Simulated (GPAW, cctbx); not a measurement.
## Cu3SbCl6: deformation density and structure factors from DFT

Question: by how much does bonding change the X-ray structure factors of Cu3SbCl6, how firmly does DFT give the change, and what does a routine refinement make of it?

The cell comes from substitution in a known structure type and wasn't matched to any measured phase. All numbers below are calculated.

## 1. Relax the structure

The density hangs on the geometry, so cell and atoms are relaxed first, with the symmetry held. The cutoff is set higher than for the density because stress converges slowly with plane waves.

Settings: GPAW 26.7.0, PBE, 570 eV, 3×3×3 k-points, Fermi–Dirac width 0.05 eV, BFGS to 0.03 eV/Å.

```text
cell
1.0
     0.000000000    5.152500000    5.152500000
     5.152500000    0.000000000    5.152500000
     5.152500000    5.152500000    0.000000000
Sb Cu Cl
1 3 6
Direct
0.000000000 0.000000000 0.000000000
0.500000000 0.500000000 0.500000000
0.250000000 0.250000000 0.250000000
0.750000000 0.750000000 0.750000000
0.752200000 0.752200000 0.247800000
0.752200000 0.247800000 0.752200000
0.247800000 0.752200000 0.247800000
0.247800000 0.752200000 0.752200000
0.247800000 0.247800000 0.752200000
0.752200000 0.247800000 0.247800000
```

```console
$ OMP_NUM_THREADS=1 mpirun -n 4 gpaw python run.py > gpaw.log
```

```text
BFGS:    0      -26.714687        1.030292
BFGS:    1      -26.799988        0.886511
BFGS:    2      -27.056099        0.307249
BFGS:    3      -27.060008        0.303537
BFGS:    4      -27.106196        0.240548
BFGS:    5      -27.129638        0.191792
BFGS:    6      -27.141887        0.006685
cell  7.1215 7.1215 7.1215  60.00 60.00 60.00
volume 255.384 A^3, largest force 0.000 eV/A, largest stress 0.04 GPa
```

After 6 steps the volume has changed by -6.7 % and the energy by -0.427 eV; the largest stress left is 0.04 GPa. It took 2.7 min on 4 cores of Arm Neoverse V1 (shared host), peak memory 1.4 GiB.

Relaxed structure: Fm-3m (no. 225), a = 10.0713 Å, b = 10.0713 Å, c = 10.0713 Å, α = 90.00°, β = 90.00°, γ = 90.00°.

| atom | mult. | x | y | z |
| --- | --- | --- | --- | --- |
| Sb1 | 4 | 0 | 0 | 0 |
| Cu1 | 4 | 1/2 | 0 | 0 |
| Cu2 | 8 | 1/4 | 3/4 | 3/4 |
| Cl1 | 24 | 0 | 0 | 0.7407 |

## 2. The all-electron density

X-rays see the whole electron density, so the PAW density is rebuilt with its core regions. Subtracting spherical free atoms from the same code cancels the cores and leaves the deformation density Δρ, the part due to bonding.

Settings: PBE, 450 eV, 3×3×3 k-points, Fermi–Dirac width 0.05 eV; primitive cell of 10 atoms.

```console
$ OMP_NUM_THREADS=1 mpirun -n 4 gpaw python run.py > gpaw.log
```

```text
|iter:   1|       0s |  -29.133260 | +0.20 |       |
|iter:   2|       1s |  -28.586456 | -1.07 | -1.22 |
|iter:   3|       2s |  -27.783378 | -1.71 | -1.28 |
...
|iter:  12|      12s |  -26.854032c| -6.04 | -4.01c|
|iter:  13|      13s |  -26.854036c| -7.02 | -4.43c|
|iter:  14|      14s |  -26.854034c| -8.05c| -4.98c|
```

```text
grid (70, 70, 70)  electrons 240.000  moved by bonding 1.755 e
deformation density beyond 0.5 A of the nuclei: max 0.058, min -0.138 e/A^3
atom        x       y       z   Voronoi charge  moment
Sb1    0.0000  0.0000  0.0000      0.441       0.00
Cu2    0.5000  0.5000  0.5000      0.216       0.00
Cu3    0.2500  0.2500  0.2500      0.402       0.00
Cu4    0.7500  0.7500  0.7500      0.402       0.00
Cl5    0.7407  0.7407  0.2593     -0.243       0.00
Cl6    0.7407  0.2593  0.7407     -0.243       0.00
Cl7    0.2593  0.7407  0.2593     -0.243       0.00
Cl8    0.2593  0.7407  0.7407     -0.243       0.00
Cl9    0.2593  0.2593  0.7407     -0.243       0.00
Cl10   0.7407  0.2593  0.2593     -0.243       0.00
mean inner potential of superposed free atoms 10.697 V
total magnetic moment 0.000 muB
```

Deformation density in a plane through the shortest contact of the Cu atom at the origin, in 0.01 e/Å³ (clipped at ±99); x from -1.6 to 4.0 Å, y from 2.4 down to -2.4 Å:

```text
  1   2   4   3   .   .   5   3   1   0   0   0   0   0   1   3
  0   1   2   0   .  -4   2   1   1   0   0   0   0   0   1   2
  0   0   1   2   3   3   1   1   0   0   0   1   0   0   0   0
  0   0   0   2   3   2   1   0   0   1   1   2   2   0  -1  -2
  1   1  -1  -2  -5  -4  -2   0   1   1   3   5   3   2   0  -4
  2   2  -2  -6   .  -5  -5   0   3   1   0   .  -1   4   3  -2
  3   3  -3 -16   .   .  -9   1   4  -2   .   .  -7   4   5  -1
  2   2  -2  -6   .  -6  -5   0   3   0   0   .  -1   4   3  -2
  1   1  -1  -2  -5  -4  -2   0   1   1   3   5   3   2   0  -4
  0   0   0   2   3   2   1   0   0   1   1   2   2   0  -1  -2
  0   0   1   2   3   3   1   1   0   0   0   1   0   0   0   0
  0   1   2   0   .  -3   2   1   1   0   0   0   0   0   1   2
  0   2   4   4   .   .   5   3   1   0   0   0   0   0   1   3
```

Atoms in or within 0.15 Å of the plane: Cu (0.0, 0.0), Cl (2.4, 0.0), Cl (0.0, 2.4), Cl (0.0, -2.4) Å. Dots mark points within about 0.45 Å of a nucleus; large values next to them are atomic features.

Cl gains most (-0.24 e) and Sb loses most (+0.44 e), in averages over each element's sites; Cl is the most electronegative element, but the order of the others doesn't follow electronegativity. Such charges fall far short of formal ones, since overlapping free atoms already put density on their neighbours. Along the shortest contact from the Cu atom at the map's origin, Cu–Cl at 2.42 Å, Δρ is +0.03 e/Å³ at the midpoint and highest, +0.04, 1.45 Å from Cu (points within 0.5 Å of a nucleus left out): little piles up between the atoms. At the midpoints of other shortest contacts it is +0.04 (Sb–Cl, 2.61 Å) e/Å³. Point values carry grid noise of about 0.01 e/Å³. The run needed 14 iterations, 22 s.

## 3. Structure factors

The Fourier components of Δρ, added to those of the free atoms, give the static X-ray structure factors; the Mott–Bethe relation turns them into the Fourier components V of the potential that fast electrons feel.

```text
static structure factors of the conventional cell: F in electrons, V (Mott-Bethe) in volts
   h  k  l      d  |F| table  |F| free   |F| DFT   change   |V| free  |V| DFT  change %
   1  1  1  5.8147    60.256    60.406    59.902   -0.504     0.560    0.636     13.7
   0  2  0  5.0356   203.609   203.779   205.068    1.290     2.407    2.260     -6.1
   0  2  2  3.5607   377.330   376.407   373.022   -3.384     2.359    2.551      8.2
   1  3  1  3.0366    79.237    79.751    79.960    0.209     0.666    0.658     -1.3
   2  2  2  2.9073   234.336   234.062   236.494    2.432     3.153    3.061     -2.9
   0  4  0  2.5178   733.437   732.118   733.384    1.266     6.376    6.340     -0.6
   1  3  3  2.3105    95.056    95.767    95.986    0.219     0.763    0.758     -0.7
   0  4  2  2.2520   156.748   157.574   157.563   -0.010     1.448    1.448      0.0
   2  4  2  2.0558   329.654   327.498   328.058    0.560     1.643    1.632     -0.6
   3  3  3  1.9382   108.900   109.634   109.655    0.021     0.839    0.838     -0.0
   1  5  1  1.9382    31.098    31.673    32.572    0.899     0.018    0.003        -
   0  4  4  1.7804   626.986   625.621   625.377   -0.244     4.650    4.653      0.1
   1  5  3  1.7024    49.350    49.844    50.231    0.386     0.191    0.186     -2.6
   0  6  0  1.6785   144.114   144.790   144.151   -0.640     1.107    1.115      0.7
```

The largest X-ray change is -3.38 e on 022, 0.9 % of |F|. For electrons V goes as (Z − F)/g², so a change of F counts against Z − F, which is small at low angle and wherever the atoms' terms cancel: |V| of 111 moves by +13.7 % (0.56 to 0.64 V) against -0.8 % in |F|. The tabulated Hartree–Fock atoms differ from the free DFT atoms by up to 2.16 e, so the choice of reference atom matters too.

## 4. How cheap can the run be?

Cutoff and k-mesh: one is changed at a time, to find what the result needs.

```csv
run,ΔF 022 (e),ΔF 222 (e),ΔF 020 (e),q(Cl) (e),moved (e),time
450 eV 3×3×3,-3.384,+2.432,+1.290,-0.243,1.755,22 s
250 eV 3×3×3,-3.407,+2.399,+1.262,-0.243,1.805,13 s
350 eV 3×3×3,-3.408,+2.408,+1.269,-0.240,1.772,16 s
750 eV 3×3×3,-3.384,+2.442,+1.298,-0.242,1.758,42 s
450 eV 2×2×2,-3.435,+2.586,+0.696,-0.238,1.722,16 s
450 eV 2×2×2,-3.435,+2.586,+0.696,-0.238,1.722,16 s
```

Within 0.07 e of the base on all three: 250 eV 3×3×3, 350 eV 3×3×3 and 750 eV 3×3×3. The largest error, 0.594 e, comes with 450 eV 2×2×2. Times are from shared hosts.

## 5. What a spherical-atom refinement makes of it

Routine crystallography fits spherical atoms. To see the bias, intensities are simulated from tabulated atoms plus the DFT change ΔF, so that bonding alone can misfit (11790 reflections of the full sphere, merged to the counts below, to 0.45 Å, 1.5 % proportional noise plus counting noise, assumed isotropic U as listed, Δρ smeared by the mean U) and refined with cctbx over different ranges.

```csv
range,data,R1,GooF,U Sb1 (true 0.0039),U Cu1 (true 0.0049),U Cu2 (true 0.0049),U Cl1 (true 0.0058),largest shift (Å),"Δρ max, min (e/Å³)"
all data,350,0.0033,0.99,0.0039,0.0049,0.0049,0.0058,0.0001,"0.14, -0.19"
"low resolution, d > 0.84",69,0.0038,1.46,0.0040,0.0050,0.0049,0.0059,0.0003,"0.06, -0.12"
"high order, d < 0.75",255,0.0031,0.84,0.0039,0.0049,0.0049,0.0058,0.0000,"0.11, -0.10"
"occupancies free, d > 0.7",110,0.0033,1.24,0.0039,0.0048,0.0050,0.0058,0.0002,"0.10, -0.12"
```

With all data GooF is 0.99, diluted by the many high-angle data; the misfit shows at low resolution; the top residual peak, near noise level, lies 2.01 Å from Cl and 2.01 Å from Cl. No U is off by more than 3 s.u. at low resolution. With Sb1 held at 1 and the scale free, the other occupancies refine to Cu1 0.996(0.002), Cu2 1.002(0.001) and Cl1 1.000(0.002), within three s.u. of full.

## 6. Answer

Bonding moves 1.75 e in the primitive cell of Cu3SbCl6 and changes the structure factors of the conventional cell in the table above by at most 3.38 e (022, 0.9 %), and among reflections above 2 % of the strongest by up to 2.8 % (151). The shortest bond, Cu–Cl, has Δρ = +0.03 e/Å³ at its midpoint. Within 0.07 e of the base on all three: 250 eV 3×3×3, 350 eV 3×3×3 and 750 eV 3×3×3. The largest error, 0.594 e, comes with 450 eV 2×2×2. With all data GooF is 0.99, diluted by the many high-angle data. Limits: static density, frozen cores, no spin–orbit coupling; no Hubbard U on Cu.

[Outputs are excerpts: Python notices, other lines and further rows are left out; steps that failed or that the build refused (PBEsol, TPSS) are not shown.]

[Logs are printed without paths, hosts, clocks, repeated set-up lines and the standing remarks that a program may print on its own settings, such as how far it seeks lower states.]
